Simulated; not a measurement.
## Simulated STM of Pt(111)-(2x2)-S, hcp site

What would an STM show on Pt(111)-(2x2)-S, hcp site at several biases?

Calculated with an electronic-structure code; plane-wave DFT, PBE, built-in PAW, in the first sound run; inputs show where later runs differ.

## (1) The structure

The cell holds 17 atoms: 16 Pt and 1 S. Cell: a = 5.544 Å, b = 5.544 Å, c = 25.655 Å, α = 90.0°, β = 90.0°, γ = 60.0°. Vacuum lies along c.

## (2) Relaxing the slab

The structure is relaxed first, because levels and dipoles at a surface follow the positions of the outer atoms.

input.yaml reads:

```yaml
crystal:
  lattice:
    - [5.5437171645, 0.0, 0.0]
    - [2.7718585823, 4.8009998959, 0.0]
    - [0.0, 0.0, 25.6549427156]
  atoms:
    - { symbol: Pt, position: [0.0, 0.0, 0.3313201707] }
    - { symbol: Pt, position: [0.0, 0.5, 0.3313201707] }
    - { symbol: Pt, position: [0.5, 0.0, 0.3313201707] }
    - { symbol: Pt, position: [0.5, 0.5, 0.3313201707] }
    - { symbol: Pt, position: [0.16666667, 0.16666667, 0.4195375984] }
    - { symbol: Pt, position: [0.16666667, 0.66666667, 0.4195375984] }
    - { symbol: Pt, position: [0.66666667, 0.16666667, 0.4195375984] }
    - { symbol: Pt, position: [0.66666667, 0.66666667, 0.4195375984] }
    - { symbol: Pt, position: [0.33333333, 0.33333333, 0.5077550262] }
    - { symbol: Pt, position: [0.33333333, 0.83333333, 0.5077550262] }
    - { symbol: Pt, position: [0.83333333, 0.33333333, 0.5077550262] }
    - { symbol: Pt, position: [0.83333333, 0.83333333, 0.5077550262] }
    - { symbol: Pt, position: [0.0, 0.0, 0.5959724539] }
    - { symbol: Pt, position: [0.0, 0.5, 0.5959724539] }
    - { symbol: Pt, position: [0.5, 0.0, 0.5959724539] }
    - { symbol: Pt, position: [0.5, 0.5, 0.5959724539] }
    - { symbol: S, position: [0.3333333333, 0.3333333333, 0.6686798293] }
kpoints:
  mp_grid: { grid: [6, 6, 1] }
hamiltonian:
  xc: pbe
scf:
  occupations: { method: fermi_dirac, width: 0.1 }
  convergence: { dr2_threshold: 1.0e-08 }
efield:
  axis: 3
  dipole_correction: true
  ramp_position: 0.97
  ramp_width: 0.06
relax:
  f_tol: 0.015
  max_steps: 90
  constraints: [{ sites: [0, 1, 2, 3, 4, 5, 6, 7] }]
output:
  write_potential: true
  write_density: true
  volumetric_format: npy
```

Run with:

```bash
> dft run input.yaml --threads 4 --pin off --max-ram 12288MiB --backend cpu --events-out ev --progress --plain --runs-dir out
```

Numbers of over 12 decimals in the logs are rounded to 6 here.

What it wrote:

```text
Engine: dft, aarch64-unknown-linux-gnu
Pseudopotentials: kind: paw
Pseudopotential: Pt, paw, valence charge 18, recommended cutoff 420 eV (normal), Pt.paw
Pseudopotential: S, paw, valence charge 6, recommended cutoff 420 eV (normal), S.paw
Functional definition: PBE
  parameter kappa = 0.804
  parameter beta = 0.066725
  exchange = pbe_x(kappa = kappa, mu = beta*pi^2/3)
  correlation = pbe_c(beta = beta)
Crystal: 17 atoms, lattice volume = 682.816 Å³
Basis set: ecut = 420 eV, 13321 PW (Γ), exchange–correlation on 80×80×360 points (8 copies of the dense FFT grid, shifted against one another)
Bands: 177, of which v1, the nominal top of the filled ones, is band 147 counted from 1 (146 counted from 0)
Symmetry: 6 space group operations
Space group: P3m1 (ITA 156), of the structure as read, at distance tolerance 8.8e-5 Å
k-points: 7 of 36 (time reversal used)
Non-local potential: Pt, projectors of the file, l = 0: 3, l = 1: 2, l = 2: 2, l = 3: 1
Non-local potential: S, projectors of the file, l = 0: 2, l = 1: 2, l = 2: 2
PAW form: soft (Blöchl's): semilocal exchange-correlation on the pseudo side does not see the compensation charge
PAW one-centre angular grid: Pt, 590 points (default); XC on 64 Gauss nodes
PAW one-centre angular grid: S, 110 points (default); XC on 64 Gauss nodes
Initial density: superposition of atomic densities (neutral atoms: chi_scale 0, normalization atom), corrected by the library's trained network
Initial wavefunctions: pseudopotential atomic-orbital guess
Functional: x = pbe(κ = 0.804, μ = 0.219515), c = pbe(β = 0.066725)
SCF iter   1: F=—  HF=-201267.145959 eV  |F-HF|=—  |Δ(HF+E_count)|=         —  Δρ=7.84e-3  dr2=5.13e0  ethr=1.77e-3  p=0.019 e·Å  D=5.04e-3 V/Å  ΔV_dip=-0.13 eV  dr2_dipole=1.92e0  V_vac-E_F(+/−)=5.05/5.18 eV  ⟨swp⟩=7.1  Hψ=5238  notcnv=0  defer=60
efield: sawtooth ramp at fractional position 0.9700 (set: `efield.ramp_position`, or a place that a band, a saddle search or an elastic batch's reference lends), width 0.0600; the density the first Hamiltonian is built on has a dipole p = 0.019 e·Å; the dipole correction subtracts the counter field D = 5.04e-3 V/Å, which shifts the + side's vacuum level by -0.13 eV against the − side's; the planar-averaged density in the ramp window peaks in size at 7.6e-6 e/Å³
preconditioner: auto → LDOS  [metal: Δε(μ)=0.025 eV  Ē_g=7.514 eV  σ=0.100 eV  W_gap=0.06  n_scr=150 (ndim 8)  ℏωp=18.3 eV  f_vac=0.574  D(μ)=26.61/eV (n_scr^D=218)  β→1.0]
SCF iter   2: F=—  HF=-201267.105513 eV  |F-HF|=—  |Δ(HF+E_count)|=   4.04e-2  Δρ=3.30e-3  dr2=2.63e-1  ethr=1.74e-3  p=0.059 e·Å  D=1.57e-2 V/Å  ΔV_dip=-0.40 eV  dr2_dipole=6.67e-2  V_vac-E_F(+/−)=5.23/5.64 eV  ⟨swp⟩=2.0  Hψ=1439  notcnv=0  defer=90
SCF iter   3: F=—  HF=-201267.102414 eV  |F-HF|=—  |Δ(HF+E_count)|=   3.10e-3  Δρ=1.99e-3  dr2=1.24e-1  ethr=8.94e-5  p=0.057 e·Å  D=1.52e-2 V/Å  ΔV_dip=-0.39 eV  dr2_dipole=7.41e-3  V_vac-E_F(+/−)=5.21/5.60 eV  ⟨swp⟩=2.0  Hψ=1839  notcnv=0  defer=90
SCF iter   4: F=—  HF=-201267.089272 eV  |F-HF|=—  |Δ(HF+E_count)|=   1.31e-2  Δρ=7.17e-4  dr2=1.27e-2  ethr=4.22e-5  p=0.063 e·Å  D=1.67e-2 V/Å  ΔV_dip=-0.43 eV  dr2_dipole=2.49e-6  V_vac-E_F(+/−)=5.24/5.67 eV  ⟨swp⟩=2.0  Hψ=1744  notcnv=0  defer=90
SCF iter   5: F=—  HF=-201267.087858 eV  |F-HF|=—  |Δ(HF+E_count)|=   1.41e-3  Δρ=3.70e-4  dr2=4.13e-3  ethr=4.33e-6  p=0.063 e·Å  D=1.66e-2 V/Å  ΔV_dip=-0.43 eV  dr2_dipole=5.02e-5  V_vac-E_F(+/−)=5.24/5.67 eV  ⟨swp⟩=3.6  Hψ=2215  notcnv=0  defer=90
SCF iter   6: F=—  HF=-201267.087788 eV  |F-HF|=—  |Δ(HF+E_count)|=   7.02e-5  Δρ=1.62e-4  dr2=1.12e-3  ethr=1.40e-6  p=0.063 e·Å  D=1.66e-2 V/Å  ΔV_dip=-0.43 eV  dr2_dipole=1.54e-6  V_vac-E_F(+/−)=5.24/5.67 eV  ⟨swp⟩=1.0  Hψ=1149  notcnv=0  defer=90
SCF iter   7: F=—  HF=-201267.087756 eV  |F-HF|=—  |Δ(HF+E_count)|=   3.12e-5  Δρ=6.53e-5  dr2=1.01e-4  ethr=3.82e-7  p=0.063 e·Å  D=1.67e-2 V/Å  ΔV_dip=-0.43 eV  dr2_dipole=3.25e-7  V_vac-E_F(+/−)=5.24/5.67 eV  ⟨swp⟩=1.0  Hψ=1149  notcnv=0  defer=90
SCF iter   8: F=—  HF=-201267.087729 eV  |F-HF|=—  |Δ(HF+E_count)|=   2.74e-5  Δρ=2.75e-5  dr2=1.86e-5  ethr=3.44e-8  p=0.063 e·Å  D=1.67e-2 V/Å  ΔV_dip=-0.43 eV  dr2_dipole=4.84e-7  V_vac-E_F(+/−)=5.24/5.67 eV  ⟨swp⟩=2.1  Hψ=1700  notcnv=0  defer=90
SCF iter   9: F=—  HF=-201267.088113 eV  |F-HF|=—  |Δ(HF+E_count)|=   3.84e-4  Δρ=1.21e-5  dr2=2.68e-6  ethr=6.31e-9  p=0.063 e·Å  D=1.67e-2 V/Å  ΔV_dip=-0.43 eV  dr2_dipole=3.88e-8  V_vac-E_F(+/−)=5.24/5.67 eV  ⟨swp⟩=2.0  Hψ=1835  notcnv=0  defer=90
SCF iter  10: F=—  HF=-201267.088113 eV  |F-HF|=—  |Δ(HF+E_count)|=   7.45e-8  Δρ=5.68e-6  dr2=5.49e-7  ethr=9.12e-10  p=0.063 e·Å  D=1.67e-2 V/Å  ΔV_dip=-0.43 eV  dr2_dipole=5.96e-9  V_vac-E_F(+/−)=5.24/5.67 eV  ⟨swp⟩=2.0  Hψ=1756  notcnv=0  defer=90
SCF iter  11: F=—  HF=-201267.088113 eV  |F-HF|=—  |Δ(HF+E_count)|=   1.88e-7  Δρ=3.38e-6  dr2=2.02e-7  ethr=1.87e-10  p=0.063 e·Å  D=1.67e-2 V/Å  ΔV_dip=-0.43 eV  dr2_dipole=2.60e-10  V_vac-E_F(+/−)=5.24/5.67 eV  ⟨swp⟩=2.4  Hψ=1998  notcnv=0  defer=90
SCF iter  12: F=—  HF=-201267.088113 eV  |F-HF|=—  |Δ(HF+E_count)|=   1.97e-8  Δρ=1.29e-6  dr2=2.48e-8  ethr=6.86e-11  p=0.063 e·Å  D=1.67e-2 V/Å  ΔV_dip=-0.43 eV  dr2_dipole=8.18e-10  V_vac-E_F(+/−)=5.24/5.67 eV  ⟨swp⟩=2.6  Hψ=1858  notcnv=0  defer=90
SCF iter  13: F=-201267.088113 eV  HF=-201267.088113 eV  |F-HF|=7.45e-9  |Δ(HF+E_count)|=   4.03e-8  Δρ=5.96e-7  dr2=6.80e-9  ethr=3.40e-12  p=0.063 e·Å  D=1.67e-2 V/Å  ΔV_dip=-0.43 eV  dr2_dipole=5.30e-10  V_vac-E_F(+/−)=5.24/5.67 eV  ⟨swp⟩=9.0  Hψ=8027  notcnv=0
SCF 1 converged in 13 iterations: F = -201267.088113 eV  dr2 = 6.80e-9
  greatest PAW one-centre occupation: 1.000 electrons in one spin orbital (limit 2), on the Pt atom at site 11 (counted from 0), in its partial waves of l = 0
relax step   1: F+E_penalty+E_count = -201267.08811342 eV  Δ(F+E_penalty+E_count) = +0.000e0 eV  max|allowed force component| = 2.198e0 eV/Å  Δτ_max = 0.0000 Å  (13 SCF iters, accepted)
Initial density: handed on by an earlier stage of this run
Initial wavefunctions: those handed on with the density
iter 1 solved again at ethr=4.14e-4 eV; its pass at ethr=3.10e-3 eV (dr2=1.22e0 eV) is discarded
SCF iter   1: F=—  HF=-201267.620540 eV  |F-HF|=—  |Δ(HF+E_count)|=         —  Δρ=1.15e-2  dr2=1.16e0  ethr=4.14e-4  p=0.063 e·Å  D=1.67e-2 V/Å  ΔV_dip=-0.43 eV  dr2_dipole=2.15e-1  V_vac-E_F(+/−)=5.25/5.68 eV  ⟨swp⟩=1.4  Hψ=4606  notcnv=0  defer=79
[...]
preconditioner: auto → LDOS  [metal: Δε(μ)=0.010 eV  Ē_g=7.525 eV  σ=0.100 eV  W_gap=0.03  n_scr=150 (ndim 8)  ℏωp=18.3 eV  f_vac=0.572  D(μ)=26.01/eV (n_scr^D=206)  β→1.0]
SCF iter   2: F=—  HF=-201267.616876 eV  |F-HF|=—  |Δ(HF+E_count)|=   9.71e-4  Δρ=6.88e-4  dr2=5.34e-3  ethr=5.36e-6  p=0.102 e·Å  D=2.69e-2 V/Å  ΔV_dip=-0.69 eV  dr2_dipole=1.28e-8  V_vac-E_F(+/−)=4.99/5.68 eV  ⟨swp⟩=2.4  Hψ=2397  notcnv=0  defer=87
SCF iter   3: F=—  HF=-201267.615767 eV  |F-HF|=—  |Δ(HF+E_count)|=   1.11e-3  Δρ=3.03e-4  dr2=1.66e-3  ethr=1.82e-6  p=0.103 e·Å  D=2.72e-2 V/Å  ΔV_dip=-0.70 eV  dr2_dipole=5.94e-5  V_vac-E_F(+/−)=4.98/5.68 eV  ⟨swp⟩=2.7  Hψ=2238  notcnv=0  defer=87
SCF iter   4: F=—  HF=-201267.615522 eV  |F-HF|=—  |Δ(HF+E_count)|=   2.44e-4  Δρ=1.44e-4  dr2=3.19e-4  ethr=5.63e-7  p=0.102 e·Å  D=2.70e-2 V/Å  ΔV_dip=-0.69 eV  dr2_dipole=1.26e-5  V_vac-E_F(+/−)=4.99/5.68 eV  ⟨swp⟩=2.9  Hψ=1867  notcnv=0  defer=87
SCF iter   5: F=—  HF=-201267.615487 eV  |F-HF|=—  |Δ(HF+E_count)|=   3.52e-5  Δρ=5.65e-5  dr2=5.18e-5  ethr=1.09e-7  p=0.102 e·Å  D=2.70e-2 V/Å  ΔV_dip=-0.69 eV  dr2_dipole=5.03e-7  V_vac-E_F(+/−)=4.99/5.68 eV  ⟨swp⟩=2.0  Hψ=1719  notcnv=0  defer=87
SCF iter   6: F=—  HF=-201267.615549 eV  |F-HF|=—  |Δ(HF+E_count)|=   6.16e-5  Δρ=2.08e-5  dr2=9.10e-6  ethr=1.76e-8  p=0.102 e·Å  D=2.70e-2 V/Å  ΔV_dip=-0.69 eV  dr2_dipole=1.84e-8  V_vac-E_F(+/−)=4.99/5.68 eV  ⟨swp⟩=2.0  Hψ=1739  notcnv=0  defer=87
SCF iter   7: F=—  HF=-201267.615908 eV  |F-HF|=—  |Δ(HF+E_count)|=   3.59e-4  Δρ=9.26e-6  dr2=1.67e-6  ethr=3.10e-9  p=0.102 e·Å  D=2.70e-2 V/Å  ΔV_dip=-0.69 eV  dr2_dipole=6.81e-8  V_vac-E_F(+/−)=4.99/5.68 eV  ⟨swp⟩=2.0  Hψ=1724  notcnv=0  defer=87
SCF iter   8: F=—  HF=-201267.615909 eV  |F-HF|=—  |Δ(HF+E_count)|=   4.18e-7  Δρ=3.43e-6  dr2=3.81e-7  ethr=5.67e-10  p=0.102 e·Å  D=2.70e-2 V/Å  ΔV_dip=-0.69 eV  dr2_dipole=2.92e-8  V_vac-E_F(+/−)=4.99/5.68 eV  ⟨swp⟩=2.0  Hψ=1646  notcnv=0  defer=87
SCF iter   9: F=—  HF=-201267.615909 eV  |F-HF|=—  |Δ(HF+E_count)|=   1.06e-7  Δρ=1.59e-6  dr2=4.37e-8  ethr=1.30e-10  p=0.102 e·Å  D=2.70e-2 V/Å  ΔV_dip=-0.69 eV  dr2_dipole=3.26e-9  V_vac-E_F(+/−)=4.99/5.68 eV  ⟨swp⟩=1.6  Hψ=1312  notcnv=0  defer=87
SCF iter  10: F=-201267.615909 eV  HF=-201267.615909 eV  |F-HF|=1.53e-8  |Δ(HF+E_count)|=   4.02e-8  Δρ=7.35e-7  dr2=5.58e-9  ethr=3.40e-12  p=0.102 e·Å  D=2.70e-2 V/Å  ΔV_dip=-0.69 eV  dr2_dipole=7.76e-11  V_vac-E_F(+/−)=4.99/5.68 eV  ⟨swp⟩=9.1  Hψ=8151  notcnv=0
SCF 5 converged in 10 iterations: F = -201267.615909 eV  dr2 = 5.58e-9
relax step   5: F+E_penalty+E_count = -201267.61590870 eV  Δ(F+E_penalty+E_count) = -4.291e-3 eV  max|allowed force component| = 1.475e-2 eV/Å  Δτ_max = 0.0265 Å  (10 SCF iters, accepted)
NSCF: frozen V_eff on 7 k-points
the band table was solved once a step of the walk had ended and its energy, with any forces and stress, was formed, with the checks that follow a solve (6000 applications of the Hamiltonian). They found nothing against the state; the energy, forces and stress were not computed again (output.eigenvalues in the input reference)
WARN: The input density's exchange-correlation potential varies sharply where the density is thin. Do not read a vacuum level from v_tot or v_xc, or from such a field of the output density. On a cell that repeats whose density bears no net charge and no dipole along the vacuum's axis use v_es (v_loc + v_h of the components); under efield.dipole_correction with no amplitude use v_es + v_field, which holds any external [...]
SCF converged after 10 iterations
Free energy (F): -201267.615909 eV
Harris-Foulkes:  -201267.615909 eV  (|F-HF|=1.53e-8)
Internal energy: -201266.777451 eV  (E = F + TS)
E sigma→0 (E₀):  -201267.196680 eV
Entropy (-TS):   -0.838457 eV (-49.321 meV/atom)
Fermi energy:    5.141303 eV
Dipole field:    D = 0.027022 V/Å  (p = 0.101968 e·Å, saw-weighted, corrected)
Work function:   Φ+ = 4.9893 eV   Φ− = 5.6826 eV
Levels:          The Fermi level and band energies are counted from a zero that moves with the ramp; work functions are not
--- Per-component energies (eV) ---
  E_band       = -7256.839489
  E_kinetic    = 10299.198973
  E_local      = -533391.167812  (includes V_loc(G=0)·N_el)
  E_nonlocal   = 3228.534190
  E_hartree    = 261072.360571
  E_xc         = -4278.161121
  E_vxc        = -4922.398959  (∫ρ·V_xc dr)
  E_paw        = -151864.823099  (= ΣΔE_a)
  E_vpaw       = -4621.851167  (= ΣTr[D̂ρ^β])
  E_aug_tail   = 0.003219  (compensation charges beyond the density's cutoff)
  E_efield     = 0.001378  (sawtooth field / dipole correction)
  E_vefield    = 6.128771  (∫n·V_field dr)
  E_ewald      = 213667.276249
  E_smearing   = -0.838457  (= −TS)
  E_closure    = 0.000000  (closes the sum)
  Σ components = -201267.615909   (vs F -201267.615909, Δ=0.00e0)
--- Forces (eV/Å), atoms counted from 1 ---
  atom   1  Pt    -0.00000000    -0.00000000    -0.47960346
  atom   2  Pt    -0.04405146     0.02543312    -0.54693725
  atom   3  Pt    -0.00000000    -0.05086624    -0.54693725
  atom   4  Pt     0.04405146     0.02543312    -0.54693725
  atom   5  Pt    -0.06612748    -0.03817872     0.46367707
  atom   6  Pt     0.00000000     0.07635744     0.46367707
  atom   7  Pt     0.06612748    -0.03817872     0.46367707
  atom   8  Pt     0.00000000     0.00000000     0.71295586
  atom   9  Pt    -0.00000000     0.00000000    -0.00079359
  atom  10  Pt    -0.00458286     0.00264592    -0.00067258
  atom  11  Pt    -0.00000000    -0.00529183    -0.00067258
  atom  12  Pt     0.00458286     0.00264592    -0.00067258
  atom  13  Pt     0.00000000    -0.00000000    -0.00741059
  atom  14  Pt     0.01161158    -0.00670395     0.00397476
  atom  15  Pt     0.00000000     0.01340789     0.00397476
  atom  16  Pt    -0.01161158    -0.00670395     0.00397476
  atom  17  S     -0.00000000    -0.00000000     0.01475084
  max |Σ_I F_I| component: 2.51e-5 eV/Å
--- Band table (eV; the first three rows and the last of 7) ---
  k-point 0: bands = [... 143 lower, 5.3467, 5.4763, 5.5071, 5.5071, 5.5645, 5.5645, 5.7047, 5.7385, ... 26 higher]
  k-point 1: bands = [... 143 lower, 5.0691, 5.1483, 5.2165, 5.2550, 5.3257, 5.3713, 5.4543, 5.5185, ... 26 higher]
  k-point 2: bands = [... 143 lower, 4.7014, 4.9613, 4.9856, 5.0668, 5.1455, 5.2008, 5.2985, 5.4152, ... 26 higher]
  k-point 6: bands = [... 143 lower, 4.7062, 4.7063, 4.7233, 4.7292, 4.7838, 4.7980, 4.8440, 4.9047, ... 26 higher]
--- Relaxed structure (5 steps of the walk, 5 accepted, 0 SCFs on fresh bases) ---
  F+E_penalty+E_count = -201267.61590870 eV   max|allowed force component| = 1.475e-2 eV/Å
  atoms:
    - { symbol: Pt, position: [1.5238355240040244e-17, 1.5238355240040244e-17, 0.331320] }
    - { symbol: Pt, position: [0.0, 0.5, 0.331320] }
    - { symbol: Pt, position: [0.500000, 1.5238355240040244e-17, 0.331320] }
    - { symbol: Pt, position: [0.500000, 0.5, 0.331320] }
    - { symbol: Pt, position: [0.166667, 0.166667, 0.419538] }
    - { symbol: Pt, position: [0.166667, 0.666667, 0.419538] }
    - { symbol: Pt, position: [0.666667, 0.166667, 0.419538] }
    - { symbol: Pt, position: [0.666667, 0.666667, 0.419538] }
    - { symbol: Pt, position: [0.333333, 0.333333, 0.508939] }
    - { symbol: Pt, position: [0.336287, 0.831856, 0.510433] }
    - { symbol: Pt, position: [0.831856, 0.336287, 0.510433] }
    - { symbol: Pt, position: [0.831856, 0.831856, 0.510433] }
    - { symbol: Pt, position: [1.523835524003728e-17, 1.6224470929347428e-17, 0.598851] }
    - { symbol: Pt, position: [-0.00706122, 0.503531, 0.603790] }
    - { symbol: Pt, position: [0.503531, -0.00706122, 0.603790] }
    - { symbol: Pt, position: [0.503531, 0.503531, 0.603790] }
    - { symbol: S, position: [0.333333, 0.333333, 0.665559] }
```

The job ended after 2.1 min (4 threads of Arm Neoverse V2, shared host; peak memory 2.6 GiB; 8.3 min of CPU time).

The steps of the relaxation:

```tsv
step	energy less that of the first step (eV)	largest force component (eV/Å)
1	0.0000	2.1982
2	-0.4601	1.1095
3	-0.5101	0.7015
4	-0.5235	0.0993
5	-0.5278	0.0148
```

Forces are held to the 6 operations that the run works with; a distortion that breaks them can't arise in this run.

The atoms that moved most (Å):

```tsv
atom	dx	dy	dz	length
Pt14	-0.029	0.017	0.201	0.203
Pt15	0.000	-0.034	0.201	0.203
Pt16	0.029	0.017	0.201	0.203
S17	0.000	0.000	-0.080	0.080
Pt13	0.000	0.000	0.074	0.074
Pt10	0.012	-0.007	0.069	0.070
Pt11	0.000	0.014	0.069	0.070
Pt12	-0.012	-0.007	0.069	0.070
```

This step gave:

| Property | Result |
| --- | --- |
| energy at zero smearing | -201267.1967 eV |
| work function, upper face | 4.989 eV |
| work function, lower face | 5.683 eV |
| dipole along the normal | 0.1020 e·Å |
| step between the vacuum levels | -0.6933 eV |

The relaxation took 5 steps and lowered the energy by 0.53 eV; the largest force on the free atoms ends at 0.015 eV/Å.

The work function of the upper face is 4.99 eV.

(Part 1 of 3 ends here.)

[Logs are printed without paths, hosts, clocks, repeated set-up lines and the standing remarks that a program may print on its own settings, such as how far it seeks lower states.]

[Hosts, paths, dates, database ids (printed as entryN), source tags and the programs' standing remarks are cut or masked in the printed files.]
